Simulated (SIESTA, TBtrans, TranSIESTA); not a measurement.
# 4 layers of Ir in Fe(110), on the host's in-plane sites: electron transport, part 3 of 3

Aim: the magnetoresistance of 4 layers of Ir in Fe(110), on the host's in-plane sites. The current runs along the third cell vector; the first and last atoms are layers of the leads.

SIESTA 5.4.2, TranSIESTA 5.4.2 and TBtrans 5.4.2; LDA, numerical atomic orbitals (DZP), PseudoDojo norm-conserving files converted to PSML; Green functions with half-infinite leads (the session's first sound run).

So far, conductance (G₀): step 4 (T(E) at 0 V, case parallel) 0.418.

### Step 6. Self-consistent junction, 0 V, case antiparallel

This step: LDA, numerical atomic orbitals (DZP), PseudoDojo norm-conserving files converted to PSML; open system by non-equilibrium Green functions (TranSIESTA 5.4.2).

System of this step: 4 layers of Ir in Fe(110), on the host's in-plane sites, antiparallel. The cell holds 16 atoms: 12 Fe and 4 Ir. Cell: a = 2.830 Å, b = 2.451 Å, c = 34.248 Å, α = 90.0°, β = 90.0°, γ = 54.7°. Regions: left electrode layer, 4 atoms (4 Fe); scattering region, 8 atoms (4 Fe and 4 Ir); right electrode layer, 4 atoms (4 Fe). The structure's axis is c.

Changed here: antiparallel.

The input, DEV.fdf:

```
SystemLabel DEV
NumberOfAtoms 16
NumberOfSpecies 2
%block ChemicalSpeciesLabel
  1 26 Fe
  2 77 Ir
%endblock ChemicalSpeciesLabel
LatticeConstant 1.0 Ang
%block LatticeVectors
  2.830000 0.000000 0.000000
  1.415000 2.001112 0.000000
  0.000000 0.000000 34.248044
%endblock LatticeVectors
AtomicCoordinatesFormat Ang
%block AtomicCoordinatesAndAtomicSpecies
  0.000000 0.000000 1.000556 1
  1.415000 0.000000 3.001668 1
  0.000000 0.000000 5.002780 1
  1.415000 0.000000 7.003893 1
  0.000000 0.000000 9.005005 1
  1.415000 0.000000 11.006117 1
  0.000000 0.000000 13.286010 2
  1.415000 0.000000 15.844685 2
  0.000000 0.000000 18.403359 2
  1.415000 0.000000 20.962034 2
  0.000000 0.000000 23.241927 1
  1.415000 0.000000 25.243039 1
  0.000000 0.000000 27.244151 1
  1.415000 0.000000 29.245264 1
  0.000000 0.000000 31.246376 1
  1.415000 0.000000 33.247488 1
%endblock AtomicCoordinatesAndAtomicSpecies
%block DM.InitSpin
  1 2.50
  2 2.50
  3 2.50
  4 2.50
  5 2.50
  6 2.50
  11 -2.50
  12 -2.50
  13 -2.50
  14 -2.50
  15 -2.50
  16 -2.50
%endblock DM.InitSpin
XC.Functional LDA
XC.Authors PW92
PAO.BasisSize DZP
PAO.EnergyShift 0.01 Ry
PAO.SplitNorm 0.15
Mesh.Cutoff 300 Ry
ElectronicTemperature 300 K
Spin polarized
MaxSCFIterations 200
SCF.MustConverge true
SCF.DM.Tolerance 0.002
SCF.H.Tolerance 0.03 eV
TS.SCF.DM.Tolerance 0.0001
TS.SCF.H.Tolerance 2.205e-04 Ry
SCF.Mixer.Method Pulay
SCF.Mixer.Weight 0.05
SCF.Mixer.History 10
WriteMullikenPop 1
%block kgrid.MonkhorstPack
  10 0 0 0.0
  0 10 0 0.0
  0 0 2 0.0
%endblock kgrid.MonkhorstPack
%block TS.Elecs
  Left
  Right
%endblock TS.Elecs
%block TS.Elec.Left
  HS ELEC.TSHS
  DM-init bulk
  chemical-potential Left
  semi-inf-direction -A3
  electrode-position 1
  bulk true
  Eta 0.0001 eV
  Out-of-core true
  tbt.Out-of-core false
%endblock TS.Elec.Left
%block TS.Elec.Right
  HS ELECR.TSHS
  DM-init bulk
  chemical-potential Right
  semi-inf-direction +A3
  electrode-position end -1
  bulk true
  Eta 0.0001 eV
  Out-of-core true
  tbt.Out-of-core false
%endblock TS.Elec.Right
%block TS.ChemPots
  Left
  Right
%endblock TS.ChemPots
%block TS.ChemPot.Left
  mu V/2
  contour.eq
    begin
      C-Left
      T-Left
    end
%endblock TS.ChemPot.Left
%block TS.Contour.C-Left
  part circle
  from -120.0 eV + V/2 to -10 kT + V/2
  points 40
  method g-legendre
%endblock TS.Contour.C-Left
%block TS.Contour.T-Left
  part tail
  from prev to inf
  points 10
  method g-fermi
%endblock TS.Contour.T-Left
%block TS.ChemPot.Right
  mu -V/2
  contour.eq
    begin
      C-Right
      T-Right
    end
%endblock TS.ChemPot.Right
%block TS.Contour.C-Right
  part circle
  from -120.0 eV - V/2 to -10 kT - V/2
  points 40
  method g-legendre
%endblock TS.Contour.C-Right
%block TS.Contour.T-Right
  part tail
  from prev to inf
  points 10
  method g-fermi
%endblock TS.Contour.T-Right
TS.Elecs.Neglect.Principal true
TS.Contours.Eq.Pole 2.5 eV
%block TS.Contours.nEq
  neq
%endblock TS.Contours.nEq
%block TS.Contour.nEq.neq
  part line
  from -|V|/2 - 5 kT to |V|/2 + 5 kT
  delta 0.02 eV
  method mid-rule
%endblock TS.Contour.nEq.neq
Diag.ParallelOverK true
SaveElectrostaticPotential true
DM.UseSaveDM true
SolutionMethod transiesta
TS.Voltage 0 eV
TS.SCF.dQ.Converge false
TS.Contours.nEq.Eta 0.005 eV
```

Started as:

```console
OMP_NUM_THREADS=1 mpirun -n 4 siesta DEV.fdf > antiparallel.scf0.out
```

The log of the run:

```text
[...]
initatomlists: Number of atoms, orbitals, and projectors:     16   304   344
siesta: k-grid: Number of k-points = 116
ts: Voltage                                         =    0.0000 Volts
Attempting to read DM, EDM from TSDE file... Failed...
Attempting to read DM from file... Failed...
InitMesh: MESH = 30 x 24 x 360 = 259200
[...]
iscf     Eharris(eV)        E_KS(eV)     FreeEng(eV)     dDmax    Ef(eV) dHmax(eV)
[...]
ts-scf:   70   -64300.590372   -64300.590290   -64300.590290  0.000427 -5.243531  0.003000
[...]
ts-scf:   72   -64300.585690   -64300.587165   -64300.587165  0.000371 -5.243531  0.001042
ts-q:   131.665    63.653     0.352    63.653     0.352  0.221E-01  0.862E-03
ts-scf:   73   -64300.588185   -64300.587663   -64300.587663  0.000056 -5.243531  0.000966
[...]
SCF Convergence by DM+H criterion
max |DM_out - DM_in|         :     0.0000558041
max |H_out - H_in|      (eV) :     0.0009662924
     Q(TS) - Q(dev)          :     0.0221254129
SCF cycle converged after 73 iterations
Total charge                  [Q]  :    130.01149    130.01063    260.02213
Excess charge                [dQ]  :  2.21254E-02
siesta:         Total =  -53388.022088
siesta:         Fermi =      -5.243531
Job completed
```

Wall time 18 min (4 MPI ranks of Arm Neoverse V1, shared host); peak memory 1 GiB.

Numbers from this step:

- orbitals: 304
- excess charge of the open region: 0.0221 e

Mulliken moment by atom:

```csv
atom,Mulliken moment (μB)
Fe1,2.15
Fe2,2.15
Fe3,2.15
Fe4,2.13
Fe5,2.25
Fe6,2.58
Ir7,0.11
Ir8,-0.08
Ir9,0.08
Ir10,-0.11
Fe11,-2.58
Fe12,-2.25
Fe13,-2.13
Fe14,-2.15
Fe15,-2.15
Fe16,-2.15
```

The open region is not held to a fixed charge; it ends 0.022 electron over neutrality, which is small.

### Step 7. Transmission at zero bias, case antiparallel

This step: LDA, numerical atomic orbitals (DZP), PseudoDojo norm-conserving files converted to PSML; open system by non-equilibrium Green functions (TBtrans 5.4.2).

The input, TBT.fdf:

```
TS.Voltage 0 eV
%block TBT.k
  18 0 0 0.0
  0 20 0 0.0
  0 0 1 0.0
%endblock TBT.k
%block TBT.Contour.line
  from -1.02 eV to 1.02 eV
  delta 0.04 eV
  method mid-rule
%endblock TBT.Contour.line
TBT.T.Bulk true
TBT.DOS.Gf true
TBT.T.Eig 0
TBT.Elecs.Eta 0.0001 eV
%include DEV.fdf
```

Started as:

```console
OMP_NUM_THREADS=1 mpirun -n 4 tbtrans TBT.fdf > antiparallel.tbt0.out
```

The log of the run:

```text
[set-up: chosen lines alone; mixer, timer, moment and ruler lines and repeats of a warning are left out throughout]
                           *  WELCOME TO TBtrans  *
reinit: Reading from file TBT.fdf
reinit: System Label: DEV
tbt: Number of transport k-points = 182
tbt: Electronic temperature (reference)             =  300.0000 K
tbt: No applied bias
tbt:           >> Electrodes <<
tbt: >> Left
tbt:   Chemical shift                               =    0.000000 eV
tbt:   Electronic temperature                       =  300.000000 K
[...]
Left principal cell is perfect!
 Right principal cell is perfect!
Region (8): [A]-device
  [ 5 -- 12 ]
  [ 1 -- 4 ]
  [ 5 -- 7 ]
  [ 13 -- 16 ]
  [ 10 -- 12 ]
Region (4): [TRI] device region
tbt: [memory] sum of electrode and sparse: 7.405 MB
tbt: Estimated file size of DEV.TBT_UP.nc: 10.881 MB
[...]
Currents (ensure entire Fermi function window):
Left -> Right, V [V] / I [A]:  0.00000     V /  0.00000     A
Left -> Right, V [V] / P [W]:  0.00000     V /  0.00000     W
[...]
tbt: Estimated file size of DEV.TBT_DN.nc: 10.881 MB
[...]
Currents (ensure entire Fermi function window):
Left -> Right, V [V] / I [A]:  0.00000     V /  0.00000     A
Left -> Right, V [V] / P [W]:  0.00000     V /  0.00000     W
```

Elapsed: 3.5 min, on 4 MPI ranks; peak memory 0.28 GiB.

Numbers from this step:

```yaml
transmission_of_spin_up: 0.1934
transmission_of_spin_down: 0.1934
conductance: 0.1893 G₀
conductance_per_area: 2.59e14 S/m²
```

Each spin. Transmission, up = down against energy, zero at the Fermi level:

energy (eV), transmission, up = down and a bar from the least value:
```
   -1.000      0.349 #####################
   -0.920      0.392 ##########################
   -0.800      0.429 ##############################
   -0.760      0.432 ##############################
   -0.720      0.421 #############################
   -0.600      0.382 #########################
   -0.520      0.351 ######################
   -0.440      0.289 ###############
   -0.320      0.250 ###########
   -0.240      0.245 ###########
   -0.160      0.226 #########
   -0.040      0.190 #####
    0.000      0.193 #####
    0.040      0.189 #####
    0.160      0.147 #
    0.240      0.143 
    0.320      0.154 #
    0.440      0.141 
    0.520      0.158 ##
    0.600      0.195 ######
    0.720      0.247 ###########
    0.800      0.260 ############
    0.920      0.276 ##############
    1.000      0.307 #################
```

The conductance is 0.189 G0, 0.45 times that of the case parallel. Per area that is a resistance of 0.00386 Ω µm².

### Step 8. Magnetoresistance

This step: magnetoresistance from the two alignments (SIESTA post-processed).

The two alignments give the magnetoresistance, (G parallel − G antiparallel) / G antiparallel.

Numbers from this step:

```
conductance, parallel     : 0.4176 G₀
conductance, antiparallel : 0.1893 G₀
magnetoresistance         : 120.7 %
```

### Step 9. Outcome

| Item | Value |
| --- | --- |
| conductance, parallel | 0.418 G₀ |
| conductance, antiparallel | 0.189 G₀ |
| magnetoresistance | 121 % |

In words: Turning one lead's moments takes the conductance from 0.418 to 0.189 G0, a magnetoresistance of (0.4176 − 0.1893) / 0.1893 = 121 %. In the case parallel the junction passes 42 % of what the lead's channels allow. Its spin polarisation (up − down)/(up + down) at the Fermi level is 51 %, and it runs from 47 to 53 % within 0.08 eV. The geometry stands as built, unrelaxed; at zero bias the first case bears forces up to 0.52 eV/Å on atoms away from the electrode layers. In the case antiparallel T(E), summed over spins, doesn't run one way near the Fermi level; it lies from 0.32 to 0.40 within 0.08 eV. The transverse mesh and the energy step were not refined, so the conductance is not shown to be converged. TranSIESTA warns that the electrodes have fewer than the 20 k-points along the current that it recommends. The film keeps the host's in-plane lattice and layer stacking, a strained phase that need not be stable. bcc stacking is not the stable structure of Ir, so the film is a hypothetical or metastable phase. Moments are collinear throughout. Spin-orbit coupling is left out. Of the session's 8 records, 1 is not shown: repeated electrode runs and relaxations, cycles of the same form as earlier ones, some side tests of settings, or summaries that rest on unsound runs.

[Logs are printed without paths, hosts, clocks, repeated set-up lines and the standing remarks that a program may print on its own settings, such as how far it seeks lower states.]

[Hosts, paths, dates, database ids (printed as entryN), source tags and the programs' standing remarks are cut or masked in the printed files.]

[The hand estimate by Mott's formula is printed only where it lies within 25 % of the full integral.]
